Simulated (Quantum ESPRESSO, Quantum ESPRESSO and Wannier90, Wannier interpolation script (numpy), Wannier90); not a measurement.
## 2H TaSSe monolayer: intrinsic spin Hall effect

How well does 2H TaSSe monolayer turn a charge current into a spin current?

Method: PBE, plane waves, spinors with spin–orbit coupling; Wannier interpolation, in Quantum ESPRESSO and Wannier90.

**1. The structure**

The cell holds 3 atoms: 1 Ta, 1 S and 1 Se. Its edges and angles: a = 3.599 Å, b = 3.599 Å, c = 16.660 Å, α = 90.0°, β = 90.0°, γ = 120.0°. own sheet built from covalent radii, 13 A of vacuum; start for a relaxation. Vacuum lies along c.

 

**2. Coarse relaxation**

The built sheet is only a guess, so atoms and in-plane cell are relaxed first, cheaply: no spin–orbit coupling and a coarse mesh. The height of the cell is held.

The input, relax.in:

```
&control
  calculation = 'vc-relax', prefix = 'w', outdir = './tmp', pseudo_dir = './pseudo', forc_conv_thr = 2e-03, etot_conv_thr = 1e-5, nstep = 45
/
&system
  ibrav = 0, nat = 3, ntyp = 3
  ecutwfc = 77
  occupations = 'smearing', smearing = 'fd', degauss = 0.003675
/
&electrons
  conv_thr = 1e-09, mixing_beta = 0.4, electron_maxstep = 100
/
&ions
/
&cell
  cell_dofree = '2Dxy', press_conv_thr = 2.0
/
CELL_PARAMETERS angstrom
 3.5990500000 0.0000000000 0.0000000000
 -1.7995250000 3.1168690000 0.0000000000
 0.0000000000 0.0000000000 16.6600000000
ATOMIC_SPECIES
 Ta 1.0 Ta.upf
 S 1.0 S.upf
 Se 1.0 Se.upf
ATOMIC_POSITIONS crystal
 Ta 0.0000000000 0.0000000000 0.5044555400
 S 0.3333333300 0.6666666700 0.6074680900
 Se 0.3333333300 0.6666666700 0.3880763700
K_POINTS automatic
 5 5 1 0 0 0
```

Launch:

```bash
$ OMP_NUM_THREADS=1 mpirun -n 4 pw.x -nk 4 -in relax.in > relax.out
```

What it wrote:

```text
[excerpt: banner, timings and solver notes left out]
Program PWSCF v.7.5 starts
     bravais-lattice index     =            0
     lattice parameter (alat)  =       6.8012  a.u.
     unit-cell volume          =    1261.1828 (a.u.)^3
     number of atoms/cell      =            3
     number of atomic types    =            3
     number of electrons       =        35.00
     number of Kohn-Sham states=           22
[...]
Called by electrons:
     Called by c_bands:
     Called by *egterg:
     Called by h_psi:
                                        0.00s GPU  (     837 calls)
     General routines
     Parallel routines
=------------------------------------------------------------------------------=
   JOB DONE.
=------------------------------------------------------------------------------=
=------------------------------------------------------------------------------=
   JOB DONE.
=------------------------------------------------------------------------------=
[key lines of the parts left out:]
!    total energy              =    -394.96063905 Ry
the Fermi energy is     0.5429 ev
convergence has been achieved in  14 iterations
```

Wall time 1.7 min (4 MPI ranks of Arm Neoverse V2, shared host); 7 min of CPU time.

Over 9 geometries the lattice constant goes from 3.599 to 3.412 Å and the thickness between the outer atoms from 3.66 to 3.22 Å; the total force ends at 0.003 eV/Å.

**3. Relaxation**

A finer mesh and a tighter force limit finish the relaxation; a new start also renews the basis for the changed cell.

The input, relax.in:

```
&control
  calculation = 'vc-relax', prefix = 'w', outdir = './tmp', pseudo_dir = './pseudo', forc_conv_thr = 4e-04, etot_conv_thr = 1e-5, nstep = 45
/
&system
  ibrav = 0, nat = 3, ntyp = 3
  ecutwfc = 77
  occupations = 'smearing', smearing = 'fd', degauss = 0.003675
/
&electrons
  conv_thr = 1e-09, mixing_beta = 0.4, electron_maxstep = 100
/
&ions
/
&cell
  cell_dofree = '2Dxy', press_conv_thr = 0.5
/
CELL_PARAMETERS angstrom
 3.4117504419 0.0000000000 0.0000000000
 -1.7058752210 2.9546625541 0.0000000000
 0.0000000000 0.0000000000 16.6600000000
ATOMIC_SPECIES
 Ta 1.0 Ta.upf
 S 1.0 S.upf
 Se 1.0 Se.upf
ATOMIC_POSITIONS crystal
 Ta 0.0000000000 0.0000000000 0.5044104781
 S 0.3333333333 0.6666666667 0.5944660541
 Se 0.3333333333 0.6666666667 0.4011234678
K_POINTS automatic
 8 8 1 0 0 0
```

What it wrote:

```text
[excerpt: banner, timings and solver notes left out]
[banner, memory and clock lines left out]
     bravais-lattice index     =            0
     lattice parameter (alat)  =       6.4473  a.u.
     unit-cell volume          =    1133.3309 (a.u.)^3
     number of atoms/cell      =            3
     number of atomic types    =            3
     number of electrons       =        35.00
     number of Kohn-Sham states=           22
[...]
total   stress  (Ry/bohr**3)                   (kbar)     P=       -0.60
  -0.00000135  -0.00000000  -0.00000000           -0.20       -0.00       -0.00
  -0.00000000  -0.00000135  -0.00000000           -0.00       -0.20       -0.00
   0.00000000   0.00000000  -0.00000952            0.00        0.00       -1.40
     XML data file, charge density, pseudopotentials, collected wavefunctions
                                        0.00s GPU  (     851 calls)
                                        0.00s GPU  (     851 calls)
[key lines of the parts left out:]
!    total energy              =    -394.95876275 Ry
the Fermi energy is     0.4328 ev
convergence has been achieved in  13 iterations
```

Wall time 96 s (4 MPI ranks); 6.4 min of CPU time.

Over 7 geometries the lattice constant goes from 3.412 to 3.403 Å and the thickness between the outer atoms from 3.22 to 3.24 Å; the total force ends at 0.0038 eV/Å.

**4. The state with spin–orbit coupling**

Without spin–orbit coupling the spin Hall conductivity of a non-magnetic crystal vanishes, so the run uses two-component states. It also sets the energy scale for the windows of the Wannier step.

The input, scf.in:

```
&control
  calculation = 'scf', prefix = 'w', outdir = './tmp', pseudo_dir = './pseudo'
/
&system
  ibrav = 0, nat = 3, ntyp = 3
  ecutwfc = 73
  occupations = 'smearing', smearing = 'fd', degauss = 0.003675
  nbnd = 49
  noncolin = .true., lspinorb = .true.
/
&electrons
  conv_thr = 1e-09, mixing_beta = 0.4, mixing_mode = 'plain', electron_maxstep = 100
/
CELL_PARAMETERS angstrom
 3.40258224 0.00000000 0.00000000
 -1.70129112 2.94672266 0.00000000
 0.00000000 0.00000000 16.66000000
ATOMIC_SPECIES
 Ta 1.0 Ta.upf
 S 1.0 S.upf
 Se 1.0 Se.upf
ATOMIC_POSITIONS crystal
 Ta -0.00000000 -0.00000000 0.50438555
 S 0.33333333 0.66666667 0.59496449
 Se 0.33333333 0.66666667 0.40064996
K_POINTS automatic
 7 7 1 0 0 0
```

Launch:

```bash
$ OMP_NUM_THREADS=1 mpirun -n 4 pw.x -nk 4 -in scf.in > scf.out
```

What it wrote:

```text
[excerpt: banner, timings and solver notes left out]
[banner, memory and clock lines left out]
     bravais-lattice index     =            0
     lattice parameter (alat)  =       6.4299  a.u.
     unit-cell volume          =    1127.2480 (a.u.)^3
     number of atoms/cell      =            3
     number of atomic types    =            3
     number of electrons       =        35.00
     number of Kohn-Sham states=           49
     kinetic-energy cutoff     =      73.0000  Ry
     charge density cutoff     =     292.0000  Ry
     scf convergence threshold =      1.0E-09
     mixing beta               =       0.4000
     number of iterations used =            8  plain     mixing
     Exchange-correlation= PBE
                           (   1   4   3   4   0   0   0)
     Non magnetic calculation with spin-orbit
     celldm(1)=   6.429949  celldm(2)=   0.000000  celldm(3)=   0.000000
     celldm(4)=   0.000000  celldm(5)=   0.000000  celldm(6)=   0.000000
     crystal axes: (cart. coord. in units of alat)
               a(1) = (   1.000000   0.000000   0.000000 )
               a(2) = (  -0.500000   0.866025   0.000000 )
               a(3) = (   0.000000   0.000000   4.896281 )
     reciprocal axes: (cart. coord. in units 2 pi/alat)
               b(1) = (  1.000000  0.577350 -0.000000 )
               b(2) = (  0.000000  1.154701  0.000000 )
               b(3) = (  0.000000 -0.000000  0.204237 )
     PseudoPot. # 1 for Ta read from file:
     ./pseudo/Ta.upf
     Pseudo is Norm-conserving + core correction, Zval = 13.0
     Generated using ONCVPSP code by D. R. Hamann
     PseudoPot. # 2 for S  read from file:
     ./pseudo/S.upf
     Pseudo is Norm-conserving + core correction, Zval =  6.0
     Generated using ONCVPSP code by D. R. Hamann
     PseudoPot. # 3 for Se read from file:
     ./pseudo/Se.upf
     Pseudo is Norm-conserving + core correction, Zval = 16.0
     Generated using ONCVPSP code by D. R. Hamann
     atomic species   valence    mass     pseudopotential
     Ta               13.00     1.00000     Ta( 1.00)
     S                 6.00     1.00000     S ( 1.00)
     Se               16.00     1.00000     Se( 1.00)
      6 Sym. Ops. (no inversion) found
   Cartesian axes
     site n.     atom                  positions (alat units)
         1        Ta     tau(   1) = (   0.0000000   0.0000000   2.4696136  )
[... cut ...]
     4.5324   4.7434   5.4104   5.4465   5.7888   5.8343   7.6480   7.6669
     7.9787
          k = 0.1429 0.2474 0.0000 ( 11877 PWs)   bands (ev):
   -67.4902 -67.4902 -47.2383 -47.2382 -47.2009 -47.2007 -46.3522 -46.3520
   -46.3210 -46.3209 -46.3037 -46.3034 -40.3698 -40.3679 -31.7064 -31.7012
   -31.6449 -31.6403 -12.9170 -12.8887 -12.0084 -11.9846  -4.2368  -4.1948
    -3.6365  -3.6169  -2.4736  -2.3960  -2.2835  -2.1481  -1.3431  -1.2262
    -0.6411  -0.4580   0.4716   0.6184   2.8708   3.0109   3.4102   3.5894
     3.6644   3.9341   4.8893   5.0412   6.4627   6.4783   6.9212   6.9289
     7.5274
          k = 0.1429 0.4124 0.0000 ( 11878 PWs)   bands (ev):
   -67.4863 -67.4863 -47.2378 -47.2377 -47.2008 -47.2006 -46.3514 -46.3512
   -46.3213 -46.3209 -46.3034 -46.3032 -40.3880 -40.3837 -31.7758 -31.7604
   -31.6588 -31.6581 -12.2940 -12.2180 -11.7576 -11.7486  -4.5977  -4.5727
    -3.6069  -3.5698  -3.4555  -3.4231  -2.5357  -2.4119  -1.6871  -1.4783
    -0.9500  -0.8742   0.2249   0.4553   3.1392   3.3020   3.8066   3.8899
     4.2984   4.4390   5.3760   5.4725   6.9945   7.0378   7.6269   7.6508
     8.0100
          k = 0.1429 0.5774 0.0000 ( 11870 PWs)   bands (ev):
   -67.4846 -67.4846 -47.2376 -47.2375 -47.2006 -47.2005 -46.3512 -46.3510
   -46.3212 -46.3208 -46.3031 -46.3031 -40.3961 -40.3907 -31.8099 -31.7892
   -31.6634 -31.6608 -11.9834 -11.8825 -11.6255 -11.6189  -5.0117  -4.9395
    -4.0959  -4.0687  -3.2895  -3.2055  -2.5593  -2.4383  -1.8173  -1.5947
    -1.1477  -1.1233   0.4125   0.6819   3.3327   3.5245   4.0278   4.4355
     4.8471   4.9139   5.0524   5.1252   6.0142   6.0782   8.3949   8.4197
     8.8621
          k = 0.2857 0.4949 0.0000 ( 11847 PWs)   bands (ev):
   -67.4842 -67.4842 -47.2374 -47.2371 -47.2006 -47.2005 -46.3508 -46.3505
   -46.3214 -46.3207 -46.3031 -46.3030 -40.3991 -40.3913 -31.8069 -31.7701
   -31.6880 -31.6775 -11.9382 -11.7920 -11.5851 -11.5732  -4.5048  -4.4149
    -4.2360  -4.2116  -3.2297  -3.2193  -2.9133  -2.7890  -2.4508  -2.2925
    -1.2276  -1.1987   0.6664   0.9673   2.9155   2.9906   4.1768   4.3974
     4.5163   4.7829   5.6579   5.8389   6.8437   6.9050   7.5817   7.9204
     9.1063
     the Fermi energy is     0.4570 ev
!    total energy              =    -395.17338251 Ry
     estimated scf accuracy    <          7.1E-10 Ry
     smearing contrib. (-TS)   =      -0.00146250 Ry
     internal energy E=F+TS    =    -395.17192001 Ry
     The total energy is F=E-TS. E is the sum of the following terms:
     one-electron contribution =   -1352.76164540 Ry
     hartree contribution      =     673.93901525 Ry
     xc contribution           =     -84.44130896 Ry
     ewald contribution        =     368.09201909 Ry
     convergence has been achieved in  11 iterations
     XML data file, charge density, pseudopotentials, collected wavefunctions
                                        0.00s GPU  (     136 calls)
                                        0.00s GPU  (     136 calls)
```

It took 47 s on 4 MPI ranks.

Numbers from this step:

```
Fermi energy : 0.457 eV
```

The run, held to time reversal, converged; its Fermi energy lies at 0.46 eV on this program's zero.

**5. States along a path**

A path that lies mostly off the mesh serves as the test of the interpolation.

The input, bands.in:

```
&control
  calculation = 'bands', prefix = 'w', outdir = './tmp', pseudo_dir = './pseudo', verbosity = 'low'
/
&system
  ibrav = 0, nat = 3, ntyp = 3
  ecutwfc = 73
  occupations = 'smearing', smearing = 'fd', degauss = 0.003675
  nbnd = 49
  noncolin = .true., lspinorb = .true.
/
&electrons
  conv_thr = 1e-09, mixing_beta = 0.4, mixing_mode = 'plain', electron_maxstep = 100, diago_full_acc = .true.
/
CELL_PARAMETERS angstrom
 3.40258224 0.00000000 0.00000000
 -1.70129112 2.94672266 0.00000000
 0.00000000 0.00000000 16.66000000
ATOMIC_SPECIES
 Ta 1.0 Ta.upf
 S 1.0 S.upf
 Se 1.0 Se.upf
ATOMIC_POSITIONS crystal
 Ta -0.00000000 -0.00000000 0.50438555
 S 0.33333333 0.66666667 0.59496449
 Se 0.33333333 0.66666667 0.40064996
K_POINTS crystal_b
4
 0.00000000 0.00000000 0.00000000 10
 0.50000000 0.00000000 0.00000000 10
 0.33333333 0.33333333 0.00000000 10
 0.00000000 0.00000000 0.00000000 10
```

Launch:

```bash
$ OMP_NUM_THREADS=1 mpirun -n 4 pw.x -nk 4 -in bands.in > bands.out
```

What it wrote:

```text
[excerpt: banner, timings and solver notes left out]
[banner, memory and clock lines left out]
     bravais-lattice index     =            0
     lattice parameter (alat)  =       6.4299  a.u.
     unit-cell volume          =    1127.2480 (a.u.)^3
     number of atoms/cell      =            3
     number of atomic types    =            3
     number of electrons       =        35.00
     number of Kohn-Sham states=           49
     kinetic-energy cutoff     =      73.0000  Ry
     charge density cutoff     =     292.0000  Ry
     Exchange-correlation= PBE
[...]
-67.4949 -67.4949 -47.2389 -47.2389 -47.2011 -47.2011 -46.3530 -46.3530
   -46.3209 -46.3209 -46.3041 -46.3041 -40.3466 -40.3466 -31.6671 -31.6671
   -31.5719 -31.5719 -13.6155 -13.6155 -12.2632 -12.2632  -5.0739  -5.0739
    -2.0788  -2.0788  -1.9910  -1.9910  -1.2513  -1.2513  -0.5619  -0.5619
    -0.3713  -0.3713   1.3663   1.3663   3.5042   3.5042   3.5993   3.5993
     3.8001   3.8001   3.8804   3.8804   4.6826   4.6826   5.7493   5.7493
     5.9092
     XML data file, pseudopotentials, collected wavefunctions
                                        0.00s GPU  (     690 calls)
                                        0.00s GPU  (     690 calls)
```

It took 2.9 min on 4 MPI ranks; 12 min of CPU time.

**6. Non-self-consistent run**

This interface needs every point of a uniform mesh, without symmetry, and many empty states for the outer window.

The input, nscf.in:

```
&control
  calculation = 'nscf', prefix = 'w', outdir = './tmp', pseudo_dir = './pseudo', verbosity = 'low'
/
&system
  ibrav = 0, nat = 3, ntyp = 3
  ecutwfc = 73
  occupations = 'smearing', smearing = 'fd', degauss = 0.003675
  nbnd = 112
  noncolin = .true., lspinorb = .true.
  nosym = .true., noinv = .true.
/
&electrons
  conv_thr = 1e-09, mixing_beta = 0.4, mixing_mode = 'plain', electron_maxstep = 100, diago_full_acc = .true.
/
CELL_PARAMETERS angstrom
 3.40258224 0.00000000 0.00000000
 -1.70129112 2.94672266 0.00000000
 0.00000000 0.00000000 16.66000000
ATOMIC_SPECIES
 Ta 1.0 Ta.upf
 S 1.0 S.upf
 Se 1.0 Se.upf
ATOMIC_POSITIONS crystal
 Ta -0.00000000 -0.00000000 0.50438555
 S 0.33333333 0.66666667 0.59496449
 Se 0.33333333 0.66666667 0.40064996
K_POINTS crystal
25
 0.0000000000 0.0000000000 0.0000000000 0.04000000
 0.0000000000 0.2000000000 0.0000000000 0.04000000
 0.0000000000 0.4000000000 0.0000000000 0.04000000
 ... (the rest of the uniform mesh)
```

Launch:

```bash
$ OMP_NUM_THREADS=1 mpirun -n 4 pw.x -nk 4 -in nscf.in > nscf.out
```

What it wrote:

```text
[excerpt: banner, timings and solver notes left out]
[banner, memory and clock lines left out]
     bravais-lattice index     =            0
     lattice parameter (alat)  =       6.4299  a.u.
     unit-cell volume          =    1127.2480 (a.u.)^3
     number of atoms/cell      =            3
     number of atomic types    =            3
     number of electrons       =        35.00
     number of Kohn-Sham states=          112
     kinetic-energy cutoff     =      73.0000  Ry
     charge density cutoff     =     292.0000  Ry
[...]
14.4780  14.4926  14.8475  14.8544  14.9353  14.9496  15.4602  15.4666
    15.7968  15.8284  15.8909  15.8930  16.4285  16.4463  16.7994  16.8299
    17.7859  17.7972  17.9563  18.0350  18.4045  18.4091  18.9752  18.9995
    19.2266  19.2621  20.0024  20.0386  20.1647  20.1673  20.3733  20.4604
    21.1219  21.1733  21.3452  21.3901  21.7565  21.8344  22.3728  22.3840
     the Fermi energy is     0.5463 ev
     (compare with:     0.4570 eV, computed in scf)
     XML data file, pseudopotentials, collected wavefunctions
                                        0.00s GPU  (     505 calls)
                                        0.00s GPU  (     505 calls)
```

The job ended after 7.6 min (4 MPI ranks).

**7. The interface to Wannier90**

Overlaps between neighbouring points give spreads and the position operator; the spin matrices serve the spin current.

The input, pw2wan.in:

```
&inputpp
  outdir = './tmp', prefix = 'w', seedname = 'w'
  write_mmn = .true., write_amn = .true., write_spn = .true., spn_formatted = .true.
/
```

Launch:

```bash
$ OMP_NUM_THREADS=1 mpirun -n 4 pw2wannier90.x -in pw2wan.in > pw2wannier90.out
```

What it wrote:

```text
[excerpt: banner, timings and solver notes left out]
[banner, memory and clock lines left out]
     Reading nscf_save data
     ./tmp/w.save/
     IMPORTANT: XC functional enforced from input :
     Exchange-correlation= PBE
                           (   1   4   3   4   0   0   0)
     Any further DFT definition will be discarded
     Please, verify this is what you really want
     Reading collected, re-writing distributed wavefunctions
      Spin CASE ( non-collinear )
  Wannier mode is: standalone
  -----------------
  *** Reading nnkp
  -----------------
[...]
0.000000    0.000000    2.469635  2  1  1    1.000000
[... cut ...]
  *** Compute  A projections
  Number of local k points =       25
  AMN calculated
  ---------------
  *** Compute  M
  ---------------
  Number of local k points =       25
  MMN calculated
  ------------------
  *** Compute  Spin
  ------------------
  Number of local k points =       25
  SPIN calculated
  *** Orbital terms are not computed
  *** SHC terms are not computed
  ----------------
  *** Write bands
  ----------------
  *** Plot info is not printed
  *** Parity info is not printed
  ------------
  *** Stop pp
  ------------
     Internal routines:
     Internal routines:
```

Wall time 44 s (4 MPI ranks).

(Continued in part 2 of 3.)

[Logs and program files are shortened in this print: banners, set-up blocks, solver, clock and traceback lines can be left out without a mark of their own.]

[Logs are printed without paths, hosts, clocks, repeated set-up lines and the standing remarks that a program may print on its own settings, such as how far it seeks lower states.]

[Hosts, paths, dates, database ids (printed as entryN), source tags and the programs' standing remarks are cut or masked in the printed files.]

[Where a cell is said to come from a database of computed structures, the database is the Materials Project.]

[Lattice constants of own cells that a recipe calls measured were typed without a cited source.]
